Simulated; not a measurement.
# 1 ML Ni on Cu(001), 1 substrate layers: which magnetic order is lowest

A self-consistent run ends on one state, which hangs on the start. Several orders of 1 ML Ni on Cu(001), 1 substrate layers are therefore started and their energies compared.

Method: PBE; plane-wave spin-polarised DFT, collinear, PAW, relaxation of atoms; PAW set soft_1.

### Step 1. The starting structure

The cell holds 2 atoms: 1 Cu and 1 Ni. Its edges and angles: a = 2.556 Å, b = 2.556 Å, c = 15.753 Å, α = 90.0°, β = 90.0°, γ = 90.0°. pseudomorphic film on the measured substrate lattice, hard-sphere layer spacings, unrelaxed, 14 A of vacuum. Vacuum lies along c.

### Step 2. Coarse relaxation

The atoms that the input leaves free are moved downhill until their forces fall under the threshold; the cell stays fixed.

The input, input.yaml:

```yaml
crystal:
  lattice:
    - [2.556191, 0.0, 0.0]
    - [0.0, 2.556191, 0.0]
    - [0.0, 0.0, 15.753211]
  atoms:
    - { symbol: Cu, position: [0.0, 0.0, 0.444354] }
    - { symbol: Ni, position: [0.5, 0.5, 0.555646], spin: 1.0 }
magnetization:
  spin_polarized: true
kpoints:
  mp_grid: { grid: [12, 12, 1] }
hamiltonian:
  xc: pbe
  pseudopotentials: { kind: paw, paw: { folder: soft_1 } }
scf:
  occupations: { method: fermi_dirac, width: 0.1 }
  lower_state_search: "off"
relax:
  adjacent_minimum: "off"
  f_tol: 0.05
  max_steps: 40
```

Command:

```sh
> dft run input.yaml --threads 4 --pin off --max-ram 8192MiB --backend cpu --events-out ev --progress --plain --runs-dir out
```

Numbers of over 12 decimals in the logs are rounded to 6 here.

Output:

```text
Engine: dft, aarch64-unknown-linux-gnu
Pseudopotentials: kind: paw
Pseudopotential: Cu, paw, valence charge 19, recommended cutoff 420 eV (normal), soft_1/Cu.paw
Pseudopotential: Ni, paw, valence charge 18, recommended cutoff 420 eV (normal), soft_1/Ni.paw
Functional definition: PBE
  parameter kappa = 0.804
  parameter beta = 0.066725
  exchange = pbe_x(kappa = kappa, mu = beta*pi^2/3)
  correlation = pbe_c(beta = beta)
Crystal: 2 atoms, lattice volume = 102.933 Å³
Basis set: ecut = 420 eV, 2025 PW (Γ), exchange–correlation on 36×36×216 points (8 copies of the dense FFT grid, shifted against one another)
Bands: 23, of which v1, the nominal top of the filled ones, is band 19 counted from 1 (18 counted from 0)
Symmetry: 8 space group operations
Space group: P4mm (ITA 99), of the structure as read, at distance tolerance 4.7e-5 Å
Magnetic group: BNS 99.163 (UNI 823), of the structure as read, at distance tolerance 4.7e-5 Å
k-points: 28 of 144
Non-local potential: Cu, projectors of the file, l = 0: 3, l = 1: 2, l = 2: 3, l = 3: 1
Non-local potential: Ni, projectors of the file, l = 0: 3, l = 1: 2, l = 2: 3, l = 3: 1
PAW form: soft (Blöchl's): semilocal exchange-correlation on the pseudo side does not see the compensation charge
PAW one-centre angular grid: Cu, 590 points (default); XC on 64 Gauss nodes
PAW one-centre angular grid: Ni, 590 points (default); XC on 64 Gauss nodes
Initial density: superposition of atomic densities (neutral atoms: chi_scale 0, normalization atom)
Starting moments: Σ|m| = 1 μB on 1 of 2 sites
Initial wavefunctions: pseudopotential atomic-orbital guess
Functional: x = pbe(κ = 0.804, μ = 0.219515), c = pbe(β = 0.066725)
SCF iter   1: F=—  HF=-12468.595122 eV  |F-HF|=—  |Δ(HF+E_count)|=         —  Δρ=1.62e-1 (↑1.15e-1 ↓1.62e-1)  dr2=8.39e1  dr2_m=1.68e0  M=0.078 μB ∫|m|=0.102 μB  β_m=0.30  ethr=3.10e-3  ⟨swp⟩=7.0  Hψ=6438  notcnv=0
preconditioner: auto → LDOS  [metal: Δε(μ)=0.020 eV  Ē_g=7.441 eV  σ=0.100 eV  W_gap=0.05  n_scr=10 (ndim 8)  ℏωp=16.8 eV  f_vac=0.666  D(μ)=4.41/eV (n_scr^D=40)]
spin=Collinear: LDOS preconditioning applied to the charge; magnetization (m = ρ↑ − ρ↓) channel mixes plain (no charge-response kernel on spin).
SCF iter   2: F=—  HF=-12464.058759 eV  |F-HF|=—  |Δ(HF+E_count)|=    4.54e0  Δρ=5.63e-2 (↑4.13e-2 ↓5.63e-2)  dr2=1.62e1  dr2_m=3.12e-1  M=0.357 μB ∫|m|=0.403 μB  β_m=0.30  ethr=3.10e-3  ⟨swp⟩=3.4  Hψ=3196  notcnv=0  defer=2
SCF iter   3: F=—  HF=-12463.290339 eV  |F-HF|=—  |Δ(HF+E_count)|=   7.68e-1  Δρ=1.64e-2 (↑1.39e-2 ↓1.64e-2)  dr2=1.32e0  dr2_m=5.46e-3  M=0.538 μB ∫|m|=0.581 μB  β_m=0.30  ethr=3.10e-3  ⟨swp⟩=2.4  Hψ=2443  notcnv=0  defer=5
SCF iter   4: F=—  HF=-12463.253370 eV  |F-HF|=—  |Δ(HF+E_count)|=   3.70e-2  Δρ=1.00e-2 (↑8.84e-3 ↓1.00e-2)  dr2=4.32e-1  dr2_m=1.75e-3  M=0.516 μB ∫|m|=0.568 μB  β_m=0.30  ethr=3.10e-3  ⟨swp⟩=2.1  Hψ=1611  notcnv=0  defer=6
SCF iter   5: F=—  HF=-12463.288764 eV  |F-HF|=—  |Δ(HF+E_count)|=   3.54e-2  Δρ=8.75e-3 (↑3.77e-3 ↓8.75e-3)  dr2=1.36e-1  dr2_m=1.00e-2  M=0.582 μB ∫|m|=0.635 μB  β_m=1.00  ethr=1.17e-3  ⟨swp⟩=2.2  Hψ=1604  notcnv=0  defer=6
SCF iter   6: F=—  HF=-12463.303347 eV  |F-HF|=—  |Δ(HF+E_count)|=   1.46e-2  Δρ=4.12e-3 (↑3.18e-3 ↓4.12e-3)  dr2=6.18e-2  dr2_m=2.97e-4  M=0.579 μB ∫|m|=0.648 μB  β_m=1.00  ethr=3.68e-4  ⟨swp⟩=2.0  Hψ=1959  notcnv=0  defer=6
SCF iter   7: F=—  HF=-12463.323899 eV  |F-HF|=—  |Δ(HF+E_count)|=   2.06e-2  Δρ=6.20e-3 (↑1.79e-3 ↓6.20e-3)  dr2=5.97e-2  dr2_m=5.17e-3  M=0.526 μB ∫|m|=0.604 μB  β_m=0.30  ethr=1.67e-4  ⟨swp⟩=3.2  Hψ=2112  notcnv=0  defer=6
SCF iter   8: F=—  HF=-12463.322406 eV  |F-HF|=—  |Δ(HF+E_count)|=   1.49e-3  Δρ=1.51e-3 (↑3.23e-4 ↓1.51e-3)  dr2=2.84e-3  dr2_m=5.08e-4  M=0.545 μB ∫|m|=0.622 μB  β_m=1.00  ethr=1.61e-4  ⟨swp⟩=2.0  Hψ=1508  notcnv=0  defer=6
[...]
SCF iter  14: F=—  HF=-12463.324095 eV  |F-HF|=—  |Δ(HF+E_count)|=   3.91e-5  Δρ=1.50e-4 (↑5.69e-5 ↓1.50e-4)  dr2=1.00e-5  dr2_m=8.90e-6  M=0.557 μB ∫|m|=0.639 μB  β_m=1.00  ethr=6.02e-9  ⟨swp⟩=3.1  Hψ=3449  notcnv=0
SCF iter  15: F=—  HF=-12463.324113 eV  |F-HF|=—  |Δ(HF+E_count)|=   1.87e-5  Δρ=8.83e-5 (↑8.83e-5 ↓4.49e-5)  dr2=1.28e-5  dr2_m=1.23e-6  M=0.558 μB ∫|m|=0.640 μB  β_m=0.30  ethr=6.02e-9  ⟨swp⟩=3.3  Hψ=3564  notcnv=0
Mixer restart at iter 15: flushing history
spin-set hold released at iteration 15 (site moments' squared step at or under half its running peak, from the soft ceiling on): the magnetisation degrees of freedom join the quasi-Newton model from the next iteration; the mixer history was flushed
iter 16 did not close the SCF: its close was put off for a magnetic moment that had not settled (scf_convergence_deferred on its scf_iter line)
SCF iter  16: F=-12463.324156 eV  HF=-12463.324134 eV  |F-HF|=2.21e-5  |Δ(HF+E_count)|=   2.07e-5  Δρ=9.97e-5 (↑9.97e-5 ↓7.34e-5)  dr2=1.79e-6  dr2_m=6.92e-6  M=0.559 μB ∫|m|=0.641 μB  β_m=0.65  ethr=6.02e-9  ⟨swp⟩=2.5  Hψ=2987  notcnv=0
SCF iter  17: F=—  HF=-12463.324162 eV  |F-HF|=—  |Δ(HF+E_count)|=   2.77e-5  Δρ=1.55e-4 (↑1.38e-4 ↓1.55e-4)  dr2=2.48e-6  dr2_m=1.96e-5  M=0.561 μB ∫|m|=0.644 μB  β_m=0.82  ethr=4.84e-9  ⟨swp⟩=1.4  Hψ=4104  notcnv=0
SCF iter  18: F=—  HF=-12463.324179 eV  |F-HF|=—  |Δ(HF+E_count)|=   1.76e-5  Δρ=2.89e-4 (↑9.68e-5 ↓2.89e-4)  dr2=7.55e-5  dr2_m=1.49e-5  M=0.564 μB ∫|m|=0.647 μB  β_m=0.38  ethr=4.84e-9  ⟨swp⟩=4.0  Hψ=3991  notcnv=0  recentre
iter 19 did not close the SCF: its close was put off for a magnetic moment that had not settled (scf_convergence_deferred on its scf_iter line)
SCF iter  19: F=-12463.324165 eV  HF=-12463.324167 eV  |F-HF|=1.61e-6  |Δ(HF+E_count)|=   1.24e-5  Δρ=8.61e-5 (↑7.24e-5 ↓8.61e-5)  dr2=5.10e-6  dr2_m=3.61e-6  M=0.562 μB ∫|m|=0.646 μB  β_m=0.56  ethr=4.84e-9  ⟨swp⟩=1.9  Hψ=4331  notcnv=0
SCF iter  20: F=-12463.324172 eV  HF=-12463.324170 eV  |F-HF|=1.90e-6  |Δ(HF+E_count)|=   2.84e-6  Δρ=1.21e-5 (↑7.52e-6 ↓1.21e-5)  dr2=5.95e-7  dr2_m=3.06e-8  M=0.565 μB ∫|m|=0.649 μB  ethr=4.84e-9  ⟨swp⟩=1.7  Hψ=3974  notcnv=0
SCF 1 converged in 20 iterations: F = -12463.324172 eV  dr2 = 5.95e-7
[...]
relax step   1: F+E_penalty+E_count = -12463.32417162 eV  Δ(F+E_penalty+E_count) = +0.000e0 eV  max|allowed force component| = 3.413e-1 eV/Å  Δτ_max = 0.0000 Å  (20 SCF iters, dr2 threshold 6.25e-5 eV, accepted)
[...]
relax step   2: F+E_penalty+E_count = -12463.33246510 eV  Δ(F+E_penalty+E_count) = -8.293e-3 eV  max|allowed force component| = 2.236e-1 eV/Å  Δτ_max = 0.0146 Å  (8 SCF iters, dr2 threshold 7.28e-6 eV, accepted)
[...]
relax step   4: F+E_penalty+E_count = -12463.33811649 eV  Δ(F+E_penalty+E_count) = -6.037e-8 eV  max|allowed force component| = 1.668e-2 eV/Å  Δτ_max = 0.0000 Å  (5 SCF iters, accepted)
SCF converged after 5 iterations
Magnetization: 0.5406 μB (18.7703 up, 18.2297 down)
Absolute magnetization: 0.6227 μB (∫|ρ↑−ρ↓|, with the PAW one-centre terms)
Spin contamination: 0.0130 ħ² per cell (⟨S²⟩ above its minimum at these occupations)
Per-site moments (μB) at R_I (Å): [(0.023465, 1.015334), (0.548235, 1.015334)]
Free energy (F): -12463.338116 eV
Harris-Foulkes:  -12463.338116 eV  (|F-HF|=3.27e-9)
Internal energy: -12463.235505 eV  (E = F + TS)
E sigma→0 (E₀):  -12463.286811 eV
Entropy (-TS):   -0.102611 eV (-51.306 meV/atom)
Fermi energy:    0.079919 eV
--- Per-component energies (eV) ---
  E_band       = -1263.542787
  E_kinetic    = 598.612242
  E_local      = -39663.483051  (includes V_loc(G=0)·N_el)
  E_nonlocal   = 779.317791
  E_hartree    = 19302.441990
  E_xc         = -178.259687
  E_vxc        = -229.739014  (∫ρ·V_xc dr)
  E_paw        = -3478.631556  (= ΣΔE_a)
  E_vpaw       = -1353.135787  (= ΣTr[D̂ρ^β])
  E_aug_tail   = 0.002017  (compensation charges beyond the density's cutoff)
  E_ewald      = 10176.764748
  E_smearing   = -0.102611  (= −TS)
  E_closure    = 0.000000  (closes the sum)
  Σ components = -12463.338116   (vs F -12463.338116, Δ=0.00e0)
--- Forces (eV/Å), atoms counted from 1 ---
  atom   1  Cu     0.00000000     0.00000000    -0.01672388
  atom   2  Ni    -0.00000000     0.00000000     0.01663852
  max |Σ_I F_I| component: 8.54e-5 eV/Å
--- Relaxed structure (4 steps of the walk, 4 accepted, 0 SCFs on fresh bases) ---
  F+E_penalty+E_count = -12463.33811649 eV   max|allowed force component| = 1.668e-2 eV/Å
  atoms:
    - { symbol: Cu, position: [0, 0.0, 0.446970] }
    - { symbol: Ni, position: [0.500000, 0.500000, 0.553030] }
```

Elapsed: 13 s, on 4 threads of Arm Neoverse V2, shared host; peak memory 0.43 GiB.

Relaxation path:

```tsv
step	energy less that of the first step (eV)	largest force component (eV/Å)
1	0.0000	0.3413
2	-0.0083	0.2236
3	-0.0139	0.0167
4	-0.0139	0.0167
```

Forces are held to the 8 operations that the run works with; a distortion that breaks them can't arise in this run.

The atoms that moved most (Å):

```tsv
atom	dx	dy	dz	length
Cu1	0.000	0.000	0.041	0.041
Ni2	0.000	0.000	-0.041	0.041
```

Final coordinates:

```xyz
2
Lattice="2.5562 0.0000 0.0000 0.0000 2.5562 0.0000 0.0000 0.0000 15.7532" Properties=species:S:1:pos:R:3
Cu    0.0000    0.0000    7.0412
Ni    1.2781    1.2781    8.7120
```

The relaxation ends 7.0 meV an atom lower, with a largest force component of 0.017 eV/Å.

### Step 3. Relaxation

The relaxation goes on from the geometry reached so far.

input.yaml, the sections that differ from step 2:

```yaml
crystal:
  lattice:
    - [2.556191, 0.0, 0.0]
    - [0.0, 2.556191, 0.0]
    - [0.0, 0.0, 15.753211]
  atoms:
    - { symbol: Cu, position: [0.0, 0.0, 0.44697015] }
    - { symbol: Ni, position: [0.5, 0.5, 0.55302985], spin: 1.0 }
kpoints:
  mp_grid: { grid: [18, 18, 1] }
relax:
  adjacent_minimum: "off"
  f_tol: 0.01
  max_steps: 60
# magnetization, hamiltonian, scf: as in step 2
```

Output:

```text
[...]
Crystal: 2 atoms, lattice volume = 102.933 Å³
Basis set: ecut = 420 eV, 2025 PW (Γ), exchange–correlation on 36×36×216 points (8 copies of the dense FFT grid, shifted against one another)
Bands: 23, of which v1, the nominal top of the filled ones, is band 19 counted from 1 (18 counted from 0)
Symmetry: 8 space group operations
[...]
k-points: 55 of 324
[...]
Starting moments: Σ|m| = 1 μB on 1 of 2 sites
[...]
SCF iter   1: F=—  HF=-12468.608238 eV  |F-HF|=—  |Δ(HF+E_count)|=         —  Δρ=1.61e-1 (↑1.13e-1 ↓1.61e-1)  dr2=8.04e1  dr2_m=1.67e0  M=0.083 μB ∫|m|=0.107 μB  β_m=0.30  ethr=3.10e-3  ⟨swp⟩=7.2  Hψ=12895  notcnv=0
[...]
SCF iter  13: F=—  HF=-12463.337660 eV  |F-HF|=—  |Δ(HF+E_count)|=   3.99e-5  Δρ=9.12e-5 (↑9.12e-5 ↓6.84e-5)  dr2=2.00e-6  dr2_m=5.68e-6  M=0.538 μB ∫|m|=0.609 μB  β_m=0.30  ethr=6.76e-9  ⟨swp⟩=4.5  Hψ=8613  notcnv=0
[...]
spin-set hold released at iteration 13 (site moments contracting): the magnetisation degrees of freedom join the quasi-Newton model from the next iteration; the mixer history was flushed
SCF iter  14: F=—  HF=-12463.337700 eV  |F-HF|=—  |Δ(HF+E_count)|=   4.02e-5  Δρ=1.54e-4 (↑1.23e-4 ↓1.54e-4)  dr2=9.06e-7  dr2_m=1.78e-5  M=0.539 μB ∫|m|=0.611 μB  β_m=0.65  ethr=5.40e-9  ⟨swp⟩=4.0  Hψ=7824  notcnv=0
[...]
SCF iter  19: F=-12463.337769 eV  HF=-12463.337768 eV  |F-HF|=8.54e-7  |Δ(HF+E_count)|=   1.23e-6  Δρ=1.47e-5 (↑1.47e-5 ↓1.30e-5)  dr2=7.11e-7  dr2_m=3.00e-8  M=0.549 μB ∫|m|=0.623 μB  ethr=2.45e-9  ⟨swp⟩=2.1  Hψ=8355  notcnv=0
SCF 1 converged in 19 iterations: F = -12463.337769 eV  dr2 = 7.11e-7
[...]
relax step   1: F+E_penalty+E_count = -12463.33776909 eV  Δ(F+E_penalty+E_count) = +0.000e0 eV  max|allowed force component| = 2.199e-2 eV/Å  Δτ_max = 0.0000 Å  (19 SCF iters, dr2 threshold 2.50e-6 eV, accepted)
[...]
relax step   2: F+E_penalty+E_count = -12463.33779752 eV  Δ(F+E_penalty+E_count) = -2.843e-5 eV  max|allowed force component| = 1.455e-2 eV/Å  Δτ_max = 0.0008 Å  (7 SCF iters, accepted)
[...]
relax step   3: F+E_penalty+E_count = -12463.33781947 eV  Δ(F+E_penalty+E_count) = -2.195e-5 eV  max|allowed force component| = 1.881e-4 eV/Å  Δτ_max = 0.0015 Å  (7 SCF iters, accepted)
SCF converged after 7 iterations
Magnetization: 0.5506 μB (18.7753 up, 18.2247 down)
Absolute magnetization: 0.6255 μB (∫|ρ↑−ρ↓|, with the PAW one-centre terms)
[...]
Per-site moments (μB) at R_I (Å): [(0.023853, 1.016598), (0.554043, 1.016598)]
Free energy (F): -12463.337819 eV
[...]
Internal energy: -12463.235405 eV  (E = F + TS)
E sigma→0 (E₀):  -12463.286612 eV
Entropy (-TS):   -0.102414 eV (-51.207 meV/atom)
Fermi energy:    0.073791 eV
[...]
--- Forces (eV/Å), atoms counted from 1 ---
  atom   1  Cu    -0.00000000     0.00000000    -0.00015732
  atom   2  Ni     0.00000000     0.00000000     0.00021883
  max |Σ_I F_I| component: 6.15e-5 eV/Å
--- Relaxed structure (3 steps of the walk, 3 accepted, 0 SCFs on fresh bases) ---
  F+E_penalty+E_count = -12463.33781947 eV   max|allowed force component| = 1.881e-4 eV/Å
  atoms:
    - { symbol: Cu, position: [0, 0.0, 0.446827] }
    - { symbol: Ni, position: [0.500000, 0.500000, 0.553173] }
```

The job ended after 19 s (4 threads; peak memory 0.51 GiB; 73 s of CPU time).

Hardly anything moved in the relaxation; the energy changed by under 0.2 meV an atom.

### Step 4. Order 1, typed as ferro +

The density is converged from the given moments; the state reached depends on that start.

All moments start parallel, the simplest order.

input.yaml, the sections that differ from step 3:

```yaml
crystal:
  lattice:
    - [2.556191, 0.0, 0.0]
    - [0.0, 2.556191, 0.0]
    - [0.0, 0.0, 15.753211]
  atoms:
    - { symbol: Cu, position: [0.0, 0.0, 0.44682695] }
    - { symbol: Ni, position: [0.5, 0.5, 0.55317305], spin: 1.0 }
scf:
  occupations: { method: fermi_dirac, width: 0.1 }
checkpoint:
  write: ground.run
  compress: false
  write_wavefunctions: false
  write_every: 100000
# magnetization, kpoints, hamiltonian: as in step 3
# relax: removed
```

Output:

```text
[...]
Crystal: 2 atoms, lattice volume = 102.933 Å³
Basis set: ecut = 420 eV, 2025 PW (Γ)
Bands: 23, of which v1, the nominal top of the filled ones, is band 19 counted from 1 (18 counted from 0)
Symmetry: 8 space group operations
[...]
k-points: 55 of 324
[...]
Starting moments: Σ|m| = 1 μB on 1 of 2 sites
[...]
SCF iter   1: F=—  HF=-12462.947008 eV  |F-HF|=—  |Δ(HF+E_count)|=         —  Δρ=1.01e-1 (↑7.16e-2 ↓1.01e-1)  dr2=2.88e1  dr2_m=9.16e-1  M=0.396 μB ∫|m|=0.427 μB  β_m=0.30  ethr=3.10e-3  ⟨swp⟩=7.3  Hψ=12902  notcnv=0
[...]
SCF iter  15: F=-12463.337804 eV  HF=-12463.337804 eV  |F-HF|=3.64e-11  |Δ(HF+E_count)|=   9.05e-9  Δρ=1.11e-6 (↑5.59e-7 ↓1.11e-6)  dr2=7.28e-10  dr2_m=3.07e-10  M=0.551 μB ∫|m|=0.625 μB  ethr=9.50e-11  ⟨swp⟩=2.2  Hψ=5035  notcnv=0
SCF 1 converged in 15 iterations: F = -12463.337804 eV  dr2 = 7.28e-10
[...]
SCF converged after 15 iterations
Magnetization: 0.5506 μB (18.7753 up, 18.2247 down)
Absolute magnetization: 0.6255 μB (∫|ρ↑−ρ↓|, with the PAW one-centre terms)
[...]
Per-site moments (μB) at R_I (Å): [(0.023855, 1.016598), (0.554058, 1.016598)]
Free energy (F): -12463.337804 eV
[...]
Internal energy: -12463.235391 eV  (E = F + TS)
E sigma→0 (E₀):  -12463.286597 eV
Entropy (-TS):   -0.102413 eV (-51.207 meV/atom)
Fermi energy:    0.073775 eV
[...]
```

Elapsed: 7.8 s, on 4 threads; peak memory 0.48 GiB.

Site moment by atom:

```tsv
atom	site moment (μB)
Cu1	0.024
Ni2	0.554
```

The run ends ferromagnetic, with moments up to 0.554 μB.

[end of part 1 of 2]

[Logs and program files are shortened in this print: banners, set-up blocks, solver, clock and traceback lines can be left out without a mark of their own.]

[Logs are printed without paths, hosts, clocks, repeated set-up lines and the standing remarks that a program may print on its own settings, such as how far it seeks lower states.]

[Hosts, paths, dates, database ids (printed as entryN), source tags and the programs' standing remarks are cut or masked in the printed files.]

[Where a cell is said to come from a database of computed structures, the database is the Materials Project.]
